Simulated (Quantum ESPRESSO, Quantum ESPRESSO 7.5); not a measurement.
# 2H-MoSSe, 1 layer: a series in the field along the normal

Wanted: a table for 2H-MoSSe, 1 layer against the field along the normal, and what can be fitted to it.

Method: plane-wave DFT, PBE, PseudoDojo fully relativistic norm-conserving pseudopotentials (geometry by pw.x at PBE-D3(BJ), GBRV ultrasoft), in Quantum ESPRESSO 7.5.

## (1) The structure

The cell holds 3 atoms: 1 Se, 1 Mo and 1 S. Cell: a = 3.250 Å, b = 3.250 Å, c = 20.393 Å, α = 90.0°, β = 90.0°, γ = 120.0°. It derives from MoSSe. Vacuum lies along c.

Structure file:

```cif
data_structure
_symmetry_space_group_name_H-M 'P 1'
_symmetry_Int_Tables_number 1
_cell_length_a 3.2500
_cell_length_b 3.2500
_cell_length_c 20.3931
_cell_angle_alpha 90.000
_cell_angle_beta 90.000
_cell_angle_gamma 120.000
_cell_volume 186.54
loop_
_atom_site_label
_atom_site_type_symbol
_atom_site_fract_x
_atom_site_fract_y
_atom_site_fract_z
_atom_site_occupancy
Se1 Se 0.33333 0.66667 0.41681 1
Mo2 Mo 0.00000 0.00000 0.50549 1
S3 S 0.33333 0.66667 0.58319 1
```

Set-up: Cell and atoms are relaxed without a field with a D3(BJ) correction and then held. Sawtooth field with dipole correction, 17 Å of vacuum in the starting cell, Fermi-Dirac smearing of 0.002 Ry; bands along a path at each field. Spin-orbit coupling with fully relativistic files.

Members -0.1, 0.2 and -0.2 took the same steps and show in the table alone.

This sheet is a model structure: its symmetry is held, and its stability is not tested here.

## (2) Variable-cell relaxation of the reference

What the set-up leaves free in this member is relaxed.

File ref.relax.in:

```
&control
  prefix = 'ref.relax'
  outdir = './out'
  pseudo_dir = './pseudo'
  nstep = 80
  forc_conv_thr = 0.0004
  calculation = 'vc-relax'
  etot_conv_thr = 1e-06
/
&system
  ibrav = 0
  nat = 3
  ntyp = 3
  ecutwfc = 50
  ecutrho = 250
  vdw_corr = 'grimme-d3'
  dftd3_version = 4
  occupations = 'smearing'
  smearing = 'fd'
  degauss = 0.004
/
&electrons
  conv_thr = 1e-09
  mixing_beta = 0.4
  electron_maxstep = 120
  mixing_mode = 'plain'
/
&ions
/
&cell
  cell_dofree = '2Dxy'
  press_conv_thr = 0.3
/
ATOMIC_SPECIES
  Se  78.9710  se_pbe_v1.uspp.F.UPF
  Mo  95.9500  mo_pbe_v1.uspp.F.UPF
  S   32.0600  s_pbe_v1.4.uspp.F.UPF
CELL_PARAMETERS angstrom
  3.25000000000000 0.00000000000000 0.00000000000000
  -1.62500000000000 2.81458256229943 0.00000000000000
  0.00000000000000 0.00000000000000 20.39307137824131
ATOMIC_POSITIONS crystal
  Se  0.333333333300 0.666666666700 0.416808230715
  Mo  0.000000000000 0.000000000000 0.505486656471
  S   0.333333333300 0.666666666700 0.583191769285
K_POINTS automatic
  12 12 1 0 0 0
```

Launch:

```
> OMP_NUM_THREADS=1 mpirun -n 4 pw.x -nk 4 -in ref.relax.in > ref.relax.out
```

The log of the run:

```text
Program PWSCF v.7.5 starts
[citation notice left out]

     Parallel version (MPI & OpenMP), running on       4 processor cores
     Number of MPI processes:                 4
     Threads/MPI process:                     1

     MPI processes distributed on     1 nodes
[...]
Current dimensions of program PWSCF are:
     Max number of different atomic species (ntypx) = 10
     Max number of k-points (npk) =  40000
     Max angular momentum in pseudopotentials (lmaxx) =  4
     Message from routine setup:
     using ibrav=0 with symmetry is DISCOURAGED, use correct ibrav instead

     K-points division:     npool     =       4
     Subspace diagonalization in iterative solution of the eigenvalue problem:
     a serial algorithm will be used

     G-vector sticks info
     --------------------
     sticks:   dense  smooth     PW     G-vecs:    dense   smooth      PW
     Sum         649     511    163                84205    60107    9917

     Using Slab Decomposition

     bravais-lattice index     =            0
     lattice parameter (alat)  =       6.1416  a.u.
     unit-cell volume          =    1258.8576 (a.u.)^3
     number of atoms/cell      =            3
     number of atomic types    =            3
     number of electrons       =        26.00
     number of Kohn-Sham states=           17
     kinetic-energy cutoff     =      50.0000  Ry
     charge density cutoff     =     250.0000  Ry
     scf convergence threshold =      1.0E-09
     mixing beta               =       0.4000
     number of iterations used =            8  plain     mixing
     energy convergence thresh.=      1.0E-06
     force convergence thresh. =      4.0E-04
     press convergence thresh. =      3.0E-01
     Exchange-correlation=  SLA  PW   PBX  PBC
                           (   1   4   3   4   0   0   0)
     nstep                     =           80

     celldm(1)=   6.141610  celldm(2)=   0.000000  celldm(3)=   0.000000
     celldm(4)=   0.000000  celldm(5)=   0.000000  celldm(6)=   0.000000

     crystal axes: (cart. coord. in units of alat)
               a(1) = (   1.000000   0.000000   0.000000 )
               a(2) = (  -0.500000   0.866025   0.000000 )
               a(3) = (   0.000000   0.000000   6.274791 )

     reciprocal axes: (cart. coord. in units 2 pi/alat)
               b(1) = (  1.000000  0.577350 -0.000000 )
               b(2) = (  0.000000  1.154701  0.000000 )
               b(3) = (  0.000000 -0.000000  0.159368 )

     PseudoPot. # 1 for Se read from file:
     ./pseudo/se_pbe_v1.uspp.F.UPF
     Pseudo is Ultrasoft + core correction, Zval =  6.0
     Generated by new atomic code, or converted to UPF format
     Using radial grid of  877 points,  6 beta functions with:
                l(1) =   0
                l(2) =   0
                l(3) =   1
                l(4) =   1
                l(5) =   2
                l(6) =   2
     Q(r) pseudized with  8 coefficients,  rinner =    1.300   1.300   1.300
                                                       1.300   1.300

     PseudoPot. # 2 for Mo read from file:
     ./pseudo/mo_pbe_v1.uspp.F.UPF
     Pseudo is Ultrasoft + core correction, Zval = 14.0
     Generated by new atomic code, or converted to UPF format
     Using radial grid of  889 points,  6 beta functions with:
                l(1) =   0
                l(2) =   0
                l(3) =   1
                l(4) =   1
                l(5) =   2
                l(6) =   2
     Q(r) pseudized with  6 coefficients,  rinner =    1.000   1.000   1.000
                                                       1.000   1.000

     PseudoPot. # 3 for S  read from file:
     ./pseudo/s_pbe_v1.4.uspp.F.UPF
     Pseudo is Ultrasoft + core correction, Zval =  6.0
     Generated by new atomic code, or converted to UPF format
     Using radial grid of  907 points,  6 beta functions with:
                l(1) =   0
                l(2) =   0
                l(3) =   1
                l(4) =   1
                l(5) =   2
                l(6) =   2
     Q(r) pseudized with  8 coefficients,  rinner =    1.300   1.300   1.300
                                                       1.300   1.300

     atomic species   valence    mass     pseudopotential
     Se                6.00    78.97100     Se( 1.00)
     Mo               14.00    95.95000     Mo( 1.00)
     S                 6.00    32.06000     S ( 1.00)

      6 Sym. Ops. (no inversion) found

   Cartesian axes

     site n.     atom                  positions (alat units)
         1        Se     tau(   1) = (  -0.0000000   0.5773503   2.6153846  )
         2        Mo     tau(   2) = (   0.0000000   0.0000000   3.1718232  )
         3        S      tau(   3) = (  -0.0000000   0.5773503   3.6594066  )

     --------------------------------------------
     DFT-D3 Dispersion Correction (3-body terms):
     --------------------------------------------
       Reference C6 values for interpolation:

         atom   Coordination number   C6
         S          0.000           268.01
         S          0.995           261.99
         S          1.990           251.62
         Se         0.000           427.35
         Se         0.990           427.57
         Se         1.981           421.05
         Mo         0.000          1691.79
         Mo         1.942          1004.01
         Mo        11.056           674.22

       Values used:

         atom   Coordination number  R0_AB[au]  C6      C8
         Se         4.065            3.332    421.05  29958.36
         Mo         9.346            3.547    674.22  77634.20
         S          3.467            3.128    251.62  12327.25

         Molecular C6 ( Ry / a.u.^6 ) =      3883.02

     number of k points=    19  Fermi-Dirac smearing, width (Ry)=  0.0040
                       cart. coord. in units 2pi/alat
        k(    1) = (   0.0000000   0.0000000   0.0000000), wk =   0.0138889
        k(    2) = (   0.0000000   0.0962250   0.0000000), wk =   0.0833333
        k(    3) = (   0.0000000   0.1924501   0.0000000), wk =   0.0833333
        k(    4) = (   0.0000000   0.2886751   0.0000000), wk =   0.0833333
        k(    5) = (   0.0000000   0.3849002   0.0000000), wk =   0.0833333
        k(    6) = (   0.0000000   0.4811252   0.0000000), wk =   0.0833333
        k(    7) = (   0.0000000  -0.5773503   0.0000000), wk =   0.0416667
        k(    8) = (   0.0833333   0.1443376   0.0000000), wk =   0.0833333
        k(    9) = (   0.0833333   0.2405626   0.0000000), wk =   0.1666667
        k(   10) = (   0.0833333   0.3367877   0.0000000), wk =   0.1666667
[...]
negative rho (up, down):  2.551E-03 0.000E+00

[...]
End of self-consistent calculation

[...]
the Fermi energy is     0.1224 ev

!    total energy              =    -207.28337618 Ry
     estimated scf accuracy    <          3.6E-10 Ry
     smearing contrib. (-TS)   =      -0.00000000 Ry
     internal energy E=F+TS    =    -207.28337617 Ry

     The total energy is F=E-TS. E is the sum of the following terms:
     one-electron contribution =   -1098.40516788 Ry
     hartree contribution      =     549.98088658 Ry
     xc contribution           =     -57.53709906 Ry
     ewald contribution        =     398.74975488 Ry
     DFT-D3 Dispersion         =      -0.07175069 Ry

     convergence has been achieved in   9 iterations

     negative rho (up, down):  2.551E-03 0.000E+00

     Forces acting on atoms (cartesian axes, Ry/au):

     atom    1 type  1   force =     0.00000000    0.00000000    0.01307389
     atom    2 type  2   force =    -0.00000000   -0.00000000    0.00067773
     atom    3 type  3   force =    -0.00000000   -0.00000000   -0.01375162

     Total force =     0.018987     Total SCF correction =     0.000066

     Computing stress (Cartesian axis) and pressure

     negative rho (up, down):  2.551E-03 0.000E+00
          total   stress  (Ry/bohr**3)                   (kbar)     P=       -6.97
  -0.00003725   0.00000000   0.00000000           -5.48        0.00        0.00
  -0.00000000  -0.00003725   0.00000000           -0.00       -5.48        0.00
   0.00000000   0.00000000  -0.00006757            0.00        0.00       -9.94

     Energy error            =      3.6E-03 Ry
     Gradient error          =      1.4E-02 Ry/Bohr
     Cell gradient error     =      5.5E+00 kbar

     number of scf cycles    =   3
     number of bfgs steps    =   2

     enthalpy           old  =    -207.2797267030 Ry
     enthalpy           new  =    -207.2833761764 Ry

     CASE: enthalpy          _new < enthalpy          _old

     new trust radius        =       0.0376237358 bohr
     new conv_thr            =       0.0000000003 Ry

     new unit-cell volume =   1234.39011 a.u.^3 (   182.91774 Ang^3 )
     density =      1.87899 g/cm^3

CELL_PARAMETERS (angstrom)
   3.218261139  -0.000000000   0.000000000
  -1.609130570   2.787095902   0.000000000
   0.000000000   0.000000000  20.393071378

ATOMIC_POSITIONS (crystal)
Se               0.3333333333        0.6666666667        0.4210665472
Mo               0.0000000000        0.0000000000        0.5046607913
S                0.3333333333        0.6666666667        0.5797593180

[...]
NEW-OLD atomic charge density approx. for the potential
     New effective cutoffs (rho, wfc):  254.58   50.96

     negative rho (up, down):  2.511E-03 0.000E+00

     total cpu time spent up to now is       65.4 secs

     per-process dynamical memory:    83.6 Mb

[...]
!    total energy              =    -207.28393639 Ry
[...]
Total force =     0.002800     Total SCF correction =     0.000038
[...]
number of bfgs steps    =   3
[...]
new trust radius        =       0.0038390963 bohr
[...]
!    total energy              =    -207.28394285 Ry
[...]
Total force =     0.000339     Total SCF correction =     0.000031
[...]
number of bfgs steps    =   4
[...]
new trust radius        =       0.0004459558 bohr
[...]
!    total energy              =    -207.28394328 Ry
[...]
Total force =     0.000181     Total SCF correction =     0.000001
[...]
number of bfgs steps    =   5
[...]
new trust radius        =       0.0004905514 bohr
[...]
!    total energy              =    -207.28394363 Ry
[...]
Total force =     0.000224     Total SCF correction =     0.000006
[...]
Self-consistent Calculation

     iteration #  1     ecut=    50.00 Ry     beta= 0.40
     Davidson diagonalization with overlap
     ethr =  1.00E-06,  avg # of iterations = 13.4

     negative rho (up, down):  2.723E-03 0.000E+00

     total cpu time spent up to now is      139.8 secs

     total energy              =    -207.20869537 Ry
     estimated scf accuracy    <       0.21541422 Ry

[...]
iteration # 14     ecut=    50.00 Ry     beta= 0.40
[...]
negative rho (up, down):  2.710E-03 0.000E+00

[...]
End of self-consistent calculation

          k = 0.0000 0.0000 0.0000 (  7311 PWs)   bands (ev):

   -61.4917 -35.6500 -35.4324 -35.4324 -14.9682 -13.6616  -6.2175  -3.1033
    -3.1033  -2.6572  -1.8190  -1.8190  -0.7537   2.2119   2.2119   2.5547
     2.5547

          k = 0.0000 0.0972 0.0000 (  7308 PWs)   bands (ev):

   -61.4896 -35.6454 -35.4551 -35.4376 -14.8670 -13.6113  -6.0981  -3.3848
    -3.0239  -2.8474  -1.9563  -1.7543  -0.7803   2.0286   2.1456   2.2943
     2.4957

          k = 0.0000 0.1943 0.0000 (  7332 PWs)   bands (ev):

   -61.4837 -35.6330 -35.5166 -35.4517 -14.5771 -13.4682  -5.7882  -3.9554
    -3.3669  -2.8866  -2.1858  -1.8160  -0.9652   1.4780   1.9459   2.0450
     2.7874

          k = 0.0000 0.2915 0.0000 (  7366 PWs)   bands (ev):

   -61.4756 -35.6160 -35.5997 -35.4709 -14.1429 -13.2574  -5.5184  -4.4768
    -4.0621  -3.0388  -2.1145  -2.0561  -1.3571   1.2589   1.7209   2.2052
     3.1490

          k = 0.0000 0.3887 0.0000 (  7390 PWs)   bands (ev):

   -61.4675 -35.6817 -35.5988 -35.4900 -13.6475 -13.0239  -5.7688  -4.8544
    -4.5078  -3.3402  -2.4001  -1.7106  -1.6024   1.4220   1.5238   2.6473
     3.4045

          k = 0.0000 0.4859 0.0000 (  7396 PWs)   bands (ev):

   -61.4616 -35.7411 -35.5863 -35.5039 -13.2289 -12.8320  -6.2482  -5.3462
    -4.5568  -3.5592  -2.5564  -1.4622  -1.4488   1.4883   1.7277   2.9742
     3.5375

[...]
the Fermi energy is     0.1516 ev

!    total energy              =    -207.28393783 Ry
     estimated scf accuracy    <          5.1E-12 Ry
     smearing contrib. (-TS)   =      -0.00000000 Ry
     internal energy E=F+TS    =    -207.28393783 Ry

     The total energy is F=E-TS. E is the sum of the following terms:
     one-electron contribution =   -1108.01208991 Ry
     hartree contribution      =     554.79969444 Ry
     xc contribution           =     -57.57598056 Ry
     ewald contribution        =     403.57685804 Ry
     DFT-D3 Dispersion         =      -0.07241985 Ry

     convergence has been achieved in  14 iterations

     negative rho (up, down):  2.710E-03 0.000E+00

     Forces acting on atoms (cartesian axes, Ry/au):

     atom    1 type  1   force =    -0.00000000   -0.00000000   -0.00002445
     atom    2 type  2   force =    -0.00000000   -0.00000000   -0.00016334
     atom    3 type  3   force =    -0.00000000   -0.00000000    0.00018779

     Total force =     0.000250     Total SCF correction =     0.000005

     Computing stress (Cartesian axis) and pressure

     negative rho (up, down):  2.710E-03 0.000E+00
          total   stress  (Ry/bohr**3)                   (kbar)     P=       -0.20
  -0.00000181  -0.00000000   0.00000000           -0.27       -0.00        0.00
  -0.00000000  -0.00000181   0.00000000           -0.00       -0.27        0.00
   0.00000000   0.00000000  -0.00000036            0.00        0.00       -0.05

[...]
=------------------------------------------------------------------------------=
   JOB DONE.
=------------------------------------------------------------------------------=
[...]
```

Elapsed: 2.8 min, on 4 MPI ranks of Arm Neoverse V1, shared host; peak memory 0.69 GiB.

The steps of the relaxation:

| step | energy less that of the first step (eV) | largest force (eV/Å) | volume (Å³) |
| --- | --- | --- | --- |
| 1 | 0.0000 | 1.5485 | 186.54 |
| 2 | -0.0789 | 0.9997 | 185.29 |
| 3 | -0.1286 | 0.3536 | 183.83 |
| 4 | -0.1362 | 0.0552 | 182.92 |
| 5 | -0.1363 | 0.0064 | 182.96 |
| 6 | -0.1363 | 0.0036 | 182.94 |
| 7 | -0.1363 | 0.0045 | 182.92 |
| 8 | -0.1362 | 0.0048 | 182.92 |

| cell as run | before | after | change |
| --- | --- | --- | --- |
| a (Å) | 3.250 | 3.218 | -1.0 % |
| b (Å) | 3.250 | 3.218 | -1.0 % |

The atoms that moved most (Å, along periodic axes as changes of fractional coordinates times the final cell, across vacuum about the mean position):

| atom | dx | dy | dz | length |
| --- | --- | --- | --- | --- |
| Se1 | 0.000 | 0.000 | 0.085 | 0.085 |
| S3 | 0.000 | 0.000 | -0.069 | 0.069 |
| Mo2 | 0.000 | 0.000 | -0.016 | 0.016 |

Final coordinates:

```cif
data_structure
_symmetry_space_group_name_H-M 'P 1'
_symmetry_Int_Tables_number 1
_cell_length_a 3.2182
_cell_length_b 3.2182
_cell_length_c 20.3931
_cell_angle_alpha 90.000
_cell_angle_beta 90.000
_cell_angle_gamma 120.000
_cell_volume 182.92
loop_
_atom_site_label
_atom_site_type_symbol
_atom_site_fract_x
_atom_site_fract_y
_atom_site_fract_z
_atom_site_occupancy
Se1 Se 0.33333 0.66667 0.42095 1
Mo2 Mo 0.00000 0.00000 0.50472 1
S3 S 0.33333 0.66667 0.57982 1
```

 The last row is no step: it is a fresh SCF in the final cell with a new plane-wave basis, +0 meV from the row before.

Numbers from this step:

```
free energy  : -2820.2416 eV
Fermi energy : 0.1516 eV
```

[end of part 1 of 4]

[Logs are printed without paths, hosts, clocks, repeated set-up lines and the standing remarks that a program may print on its own settings, such as how far it seeks lower states.]

[Hosts, paths, dates, database ids (printed as entryN), source tags and the programs' standing remarks are cut or masked in the printed files.]

[Maps of the electrostatic potential energy from the unnamed code leave out the sawtooth potential of an applied field or a dipole correction, so their vacuum need not be flat; planar profiles and work functions include it.]
